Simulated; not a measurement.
# 2 ML Cr on Ir(111), hcp site, 3 substrate layers: parallel and opposed starts, part 2 of 2

A self-consistent run ends on one state, which hangs on the start. Several orders of 2 ML Cr on Ir(111), hcp site, 3 substrate layers are therefore started and their energies compared.

Plane-wave spin-polarised DFT; first run at PBE; each input names its own settings.

So far. Step 4 (Order 1, typed as ferro ++): The run ends ferromagnetic, with moments up to 1.85 μB; some typed moments fell under 0.15 μB.

**5. Start 2: antiferro +−**

Level of this step: PBE; plane-wave spin-polarised DFT, collinear, default PAW files, self-consistent single point.

Opposed moments come next; the k mesh has the same density, so that energies compare.

File input.yaml:

```yaml
crystal:
  lattice:
    - [2.70906759, 0.0, 0.0]
    - [-1.3545338, 2.34612135, 0.0]
    - [0.0, 0.0, 22.570529]
  atoms:
    - { symbol: Ir, position: [0.0, 0.0, 0.31083417] }
    - { symbol: Ir, position: [0.66666667, 0.33333333, 0.40831713] }
    - { symbol: Ir, position: [0.33333333, 0.66666667, 0.50957] }
    - { symbol: Cr, position: [0.66666667, 0.33333333, 0.60096731], spin: 2.5 }
    - { symbol: Cr, position: [0.33333333, 0.66666667, 0.68466338], spin: -2.5 }
magnetization:
  spin_polarized: true
kpoints:
  mp_grid: { grid: [16, 16, 1] }
hamiltonian:
  xc: pbe
scf:
  occupations: { method: fermi_dirac, width: 0.1 }
checkpoint:
  write: ground.run
  compress: false
  write_wavefunctions: false
  write_every: 100000
output:
  write_density: true
  write_potential: true
  elf: true
  volumetric_format: npy
```

On the command line:

```
> dft run input.yaml --threads 4 --pin off --max-ram 8192MiB --backend cpu --events-out ev --progress --plain --runs-dir out
```

Numbers of over 12 decimals in the logs are rounded to 6 here.

The log of the run:

```text
[...]
Crystal: 5 atoms, lattice volume = 143.454 Å³
Basis set: ecut = 420 eV, 2817 PW (Γ)
Bands: 51, of which v1, the nominal top of the filled ones, is band 40 counted from 1 (39 counted from 0)
Symmetry: 6 space group operations
[...]
k-points: 30 of 256 (time reversal used)
[...]
Starting moments: Σ|m| = 5 μB on 2 of 5 sites
Starting magnetic order: compensated ferrimagnet; no operation exchanges its spin sublattices
[...]
SCF iter   1: F=—  HF=-42564.005154 eV  |F-HF|=—  |Δ(HF+E_count)|=         —  Δρ=7.99e-2 (↑7.99e-2 ↓5.71e-2)  dr2=1.87e1  dr2_m=3.58e0  M=-1.392 μB ∫|m|=2.094 μB  β_m=0.30  ethr=3.10e-3  ⟨swp⟩=8.5  Hψ=13483  notcnv=0  defer=8
[...]
SCF iter  15: F=-42559.021143 eV  HF=-42559.021143 eV  |F-HF|=1.22e-8  |Δ(HF+E_count)|=   2.17e-9  Δρ=1.57e-6 (↑1.57e-6 ↓1.48e-6)  dr2=1.72e-8  dr2_m=2.39e-9  M=-2.292 μB ∫|m|=2.439 μB  ethr=1.27e-10  ⟨swp⟩=5.3  Hψ=8619  notcnv=0
SCF 1 converged in 15 iterations: F = -42559.021143 eV  dr2 = 1.72e-8
[...]
Starting moments: Σ|m| = 19 μB on 5 of 5 sites
SCF iter   1: F=—  HF=-42556.449636 eV  |F-HF|=—  |Δ(HF+E_count)|=         —  Δρ=1.39e-1 (↑1.39e-1 ↓1.38e-1)  dr2=5.46e1  dr2_m=2.24e1  M=0.615 μB ∫|m|=8.328 μB  β_m=0.30  ethr=3.10e-3  ⟨swp⟩=8.7  Hψ=13522  notcnv=0  defer=10
[...]
SCF iter  24: F=-42559.021143 eV  HF=-42559.021143 eV  |F-HF|=3.16e-8  |Δ(HF+E_count)|=   1.65e-8  Δρ=3.39e-6 (↑3.10e-6 ↓3.39e-6)  dr2=3.90e-8  dr2_m=8.42e-9  M=-2.291 μB ∫|m|=2.439 μB  ethr=1.27e-10  ⟨swp⟩=1.0  Hψ=8244  notcnv=0
SCF 2 converged in 24 iterations: F = -42559.021143 eV  dr2 = 3.90e-8
WARN: The output density's exchange-correlation potential varies sharply where the density is thin. Do not read a vacuum level from v_tot or v_xc, or from such a field of the output density. On a cell that repeats whose density bears no net charge and no dipole along the vacuum's axis use v_es (v_loc + v_h of the components); under efield.dipole_correction with no amplitude use v_es + v_field, which holds any externa [...]
SCF converged after 15 iterations
Magnetization: -2.2917 μB (38.3542 up, 40.6458 down)
Absolute magnetization: 2.4924 μB (∫|ρ↑−ρ↓|, with the PAW one-centre terms)
[...]
Per-site moments (μB) at R_I (Å): [(0.019593, 1.113552), (-0.014712, 1.113552), (-0.051801, 1.067877), (-0.014191, 1.011670), (-1.845357, 1.011670)]
Free energy (F): -42559.021143 eV
[...]
Internal energy: -42558.807042 eV  (E = F + TS)
E sigma→0 (E₀):  -42558.914092 eV
Entropy (-TS):   -0.214101 eV (-42.820 meV/atom)
Fermi energy:    8.218921 eV
[...]
--- Band table (eV; the first three rows and the last of 60) ---
  k-point 0 ↑: bands = [... 36 lower, 7.3758, 7.3758, 7.9901, 7.9901, 8.0304, 8.3835, 8.3835, 8.4157, ... 7 higher]
  k-point 1 ↑: bands = [... 36 lower, 7.3778, 7.3817, 7.5627, 7.9804, 8.0006, 8.3916, 8.4287, 8.6028, ... 7 higher]
  k-point 2 ↑: bands = [... 36 lower, 7.0002, 7.3974, 7.4334, 7.9622, 8.0523, 8.4826, 8.5279, 8.7149, ... 7 higher]
  k-point 29 ↓: bands = [... 36 lower, 6.7481, 7.0744, 8.0737, 8.4098, 8.6721, 9.1136, 9.2740, 9.4269, ... 7 higher]
```

The job ended after 41 s (4 threads of Arm Neoverse V2, shared host; peak memory 0.78 GiB).

Site moment by atom:

| atom | site moment (μB) |
| --- | --- |
| Ir1 | 0.02 |
| Ir2 | -0.01 |
| Ir3 | -0.05 |
| Cr4 | -0.01 |
| Cr5 | -1.85 |

The run ends ferromagnetic, with moments up to 1.85 μB; some typed moments fell under 0.15 μB.

Spin density in the ca plane at fractional y = 0.333, with atoms of Ir and Cr within 0.2 Å of it.

Ten even steps from '0' (-0.20 e/Å³) to '9' (0.02 e/Å³), each cell a mean:
```
88888888888888888888888997998765678888888888
88888888888888888888888898988876678888888888
88888888888888888888888788879987678888888888
88888888888888888888888997998876678888888888
88888888888888888888888997997654578888888888
88888899998888888888888888886312478888888888
88888999998888888888888888886201478888888888
88888898998888888888888888887433578888888888
```
Columns run along c (16.0 Å, from fractional 0.20 to 0.91 of the cell), rows up along a (2.7 Å). Atoms in or near the plane, at fractional coordinates: Ir at (0.41, 0.67), Cr at (0.60, 0.67).

Valence density in the ca plane at fractional y = 0.333, with atoms of Ir and Cr within 0.2 Å of it. It is the smooth field of the valence electrons, not physical close to the nuclei.

Ten steps, logarithmic in the rise over the least value, from '0' (0 e/Å³) to '9' (18 e/Å³), each cell a mean:
```
00001233322466642223322356532222100000000000
00001122222578753222222479842221100000000000
00001122223588863222222589852211100000000000
00001122222578752222222478742221100000000000
00001233322356532233322245422222100000000000
00001244432233322234432222222233210000000000
00001345432222222245532212222343210000000000
00001244432233322234432222222233210000000000
```
Columns run along c (16.0 Å, from fractional 0.20 to 0.91 of the cell), rows up along a (2.7 Å). Atoms in or near the plane, at fractional coordinates: Ir at (0.41, 0.67), Cr at (0.60, 0.67).

ELF in the ca plane at fractional y = 0.333, with atoms of Ir and Cr within 0.2 Å of it. It is the smooth field of the valence electrons, not physical close to the nuclei.

Values, 5 rows by 16 columns, each cell a mean:
```
0.07 0.25 0.31 0.29 0.52 0.47 0.29 0.30 0.30 0.52 0.30 0.27 0.30 0.10 0.01 0.00
0.07 0.25 0.32 0.29 0.53 0.51 0.28 0.31 0.40 0.81 0.38 0.47 0.38 0.11 0.01 0.00
0.07 0.25 0.30 0.29 0.51 0.46 0.29 0.31 0.29 0.50 0.29 0.26 0.29 0.10 0.01 0.00
0.07 0.23 0.38 0.30 0.30 0.30 0.30 0.38 0.29 0.25 0.24 0.22 0.19 0.08 0.01 0.00
0.07 0.23 0.39 0.31 0.30 0.30 0.30 0.37 0.29 0.24 0.23 0.21 0.19 0.08 0.01 0.00
```
Columns run along c (16.0 Å, from fractional 0.20 to 0.91 of the cell), rows up along a (2.7 Å). Atoms in or near the plane, at fractional coordinates: Ir at (0.41, 0.67), Cr at (0.60, 0.67).

**6. Run 3 (antiferro q=(0,1/2,0) +−+−)**

Wavevectors q are in fractions of the reciprocal vectors of the first cell as typed.

This order needs a doubled cell of 10 atoms.

File input.yaml:

```yaml
crystal:
  lattice:
    - [2.70906759, 0.0, 0.0]
    - [-2.7090676, 4.6922427, 0.0]
    - [0.0, 0.0, 22.570529]
  atoms:
    - { symbol: Ir, position: [0.0, 0.0, 0.31083417] }
    - { symbol: Ir, position: [0.0, 0.5, 0.31083417] }
    - { symbol: Ir, position: [0.66666667, 0.166666665, 0.40831713] }
    - { symbol: Ir, position: [0.66666667, 0.666666665, 0.40831713] }
    - { symbol: Ir, position: [0.33333333, 0.333333335, 0.50957] }
    - { symbol: Ir, position: [0.33333333, 0.833333335, 0.50957] }
    - { symbol: Cr, position: [0.66666667, 0.166666665, 0.60096731], spin: 2.5 }
    - { symbol: Cr, position: [0.66666667, 0.666666665, 0.60096731], spin: -2.5 }
    - { symbol: Cr, position: [0.33333333, 0.333333335, 0.68466338], spin: 2.5 }
    - { symbol: Cr, position: [0.33333333, 0.833333335, 0.68466338], spin: -2.5 }
magnetization:
  spin_polarized: true
kpoints:
  mp_grid: { grid: [16, 8, 1] }
hamiltonian:
  xc: pbe
scf:
  occupations: { method: fermi_dirac, width: 0.1 }
checkpoint:
  write: ground.run
  compress: false
  write_wavefunctions: false
  write_every: 100000
```

The log of the run:

```text
Engine: dft, aarch64-unknown-linux-gnu
Pseudopotentials: kind: paw
Pseudopotential: Ir, paw, valence charge 17, recommended cutoff 420 eV (normal), Ir.paw
Pseudopotential: Cr, paw, valence charge 14, recommended cutoff 420 eV (normal), Cr.paw
Functional definition: PBE
  parameter kappa = 0.804
  parameter beta = 0.066725
  exchange = pbe_x(kappa = kappa, mu = beta*pi^2/3)
  correlation = pbe_c(beta = beta)
Crystal: 10 atoms, lattice volume = 286.908 Å³
Basis set: ecut = 420 eV, 5585 PW (Γ)
[...]
Starting moments: Σ|m| = 10 μB on 4 of 10 sites; this step starts from the density that it was given
[...]
the translation (0, 0.5, 0) carries every atom to within crystal.symmetry.tolerance of an atom of its element with the starting moment reversed, but both spin channels are solved: the run starts from a saved state that isn't shown to keep it, or this solve from the single point that its walk made first
[...]
spin=Collinear: LDOS preconditioning applied to the charge; magnetization (m = ρ↑ − ρ↓) channel mixes plain (no charge-response kernel on spin).
[...]
```

Wall time 4.8 min (4 threads); peak memory 5.9 GiB.

The run was cut off at its time limit.

**7. Start 4: antiferro q=(0,1/2,0) +−−+**

This order needs a doubled cell of 10 atoms.

Edit input.yaml of step 6 so:

```diff
@@ -14,4 +14,4 @@
     - { symbol: Cr, position: [0.66666667, 0.666666665, 0.60096731], spin: -2.5 }
-    - { symbol: Cr, position: [0.33333333, 0.333333335, 0.68466338], spin: 2.5 }
-    - { symbol: Cr, position: [0.33333333, 0.833333335, 0.68466338], spin: -2.5 }
+    - { symbol: Cr, position: [0.33333333, 0.333333335, 0.68466338], spin: -2.5 }
+    - { symbol: Cr, position: [0.33333333, 0.833333335, 0.68466338], spin: 2.5 }
 magnetization:
```

The log of the run:

```text
Engine: dft, aarch64-unknown-linux-gnu
Pseudopotentials: kind: paw
Pseudopotential: Ir, paw, valence charge 17, recommended cutoff 420 eV (normal), Ir.paw
Pseudopotential: Cr, paw, valence charge 14, recommended cutoff 420 eV (normal), Cr.paw
Functional definition: PBE
  parameter kappa = 0.804
  parameter beta = 0.066725
  exchange = pbe_x(kappa = kappa, mu = beta*pi^2/3)
  correlation = pbe_c(beta = beta)
Crystal: 10 atoms, lattice volume = 286.908 Å³
Basis set: ecut = 420 eV, 5585 PW (Γ)
[...]
Starting moments: Σ|m| = 10 μB on 4 of 10 sites; this step starts from the density that it was given
[...]
the translation (0, 0.5, 0) carries every atom to within crystal.symmetry.tolerance of an atom of its element with the starting moment reversed, but both spin channels are solved: the run starts from a saved state that isn't shown to keep it, or this solve from the single point that its walk made first
[...]
spin=Collinear: LDOS preconditioning applied to the charge; magnetization (m = ρ↑ − ρ↓) channel mixes plain (no charge-response kernel on spin).
[...]
```

It took 4.8 min on 4 threads; peak memory 5.9 GiB.

The run was cut off at its time limit.

**8. Ranking**

Lowest of the starts tried; no proof of the ground state; magnetic atoms are those with over 0.25 μB in the lowest state with moments; «order kept» is no where a typed moment turned over or fell under 0.15 μB. Ranking, by row:

| typed order | final state | order kept | energy over the lowest (meV an atom) | energy (meV a magnetic atom) | largest moment (μB) | net moment (μB a cell) | atoms |
| --- | --- | --- | --- | --- | --- | --- | --- |
| ferro ++ | ferromagnetic | no | 0 | 0 | 1.845 | 2.291 | 5 |
| antiferro +- | ferromagnetic | no | 0 | 0 | 1.845 | -2.292 | 5 |

**9. What came out**

```json
{"lowest of the finished runs": "ferromagnetic (typed ferro ++)", "largest site moment in that state": "1.85 μB", "net moment a cell in that state": "2.29 μB"}
```

Of the runs that finished, the ferromagnetic state from the start «ferro ++» lies lowest, with moments up to 1.85 μB. The ranking misses a lower state: the start «antiferro q=(0,1/2,0) +−−+» had converged 6.6 meV an atom below the lowest ranked state before its run was cut in a later stage. When it was cut no result file was written. A coupling run on the lowest state with moments reads a negative rotation (-11 meV a cell at q = (0.05, 0.27, 0.00) of its cell, a point of a coarse mesh), so another order, collinear or not, may lie lower; for orders in the ranking the self-consistent energies outweigh this reading. Not in the ranking, since the run did not finish: «antiferro q=(0,1/2,0) +−+−» and «antiferro q=(0,1/2,0) +−−+».

Caveats: Only free energies at a smearing of 0.1 eV are compared; with states at the Fermi level the differences shift at zero width. Only 1 distinct collinear end states were compared; further patterns, canted and longer-period orders are not in the ranking. This is not the lowest state: the start «antiferro q=(0,1/2,0) +−−+» had converged 6.6 meV an atom lower before its run was cut in a later stage, so the results are those of an excited state.

[Logs and program files are shortened in this print: banners, set-up blocks, solver, clock and traceback lines can be left out without a mark of their own.]

[Logs are printed without paths, hosts, clocks, repeated set-up lines and the standing remarks that a program may print on its own settings, such as how far it seeks lower states.]

[Hosts, paths, dates, database ids (printed as entryN), source tags and the programs' standing remarks are cut or masked in the printed files.]

[Where a cell is said to come from a database of computed structures, the database is the Materials Project.]
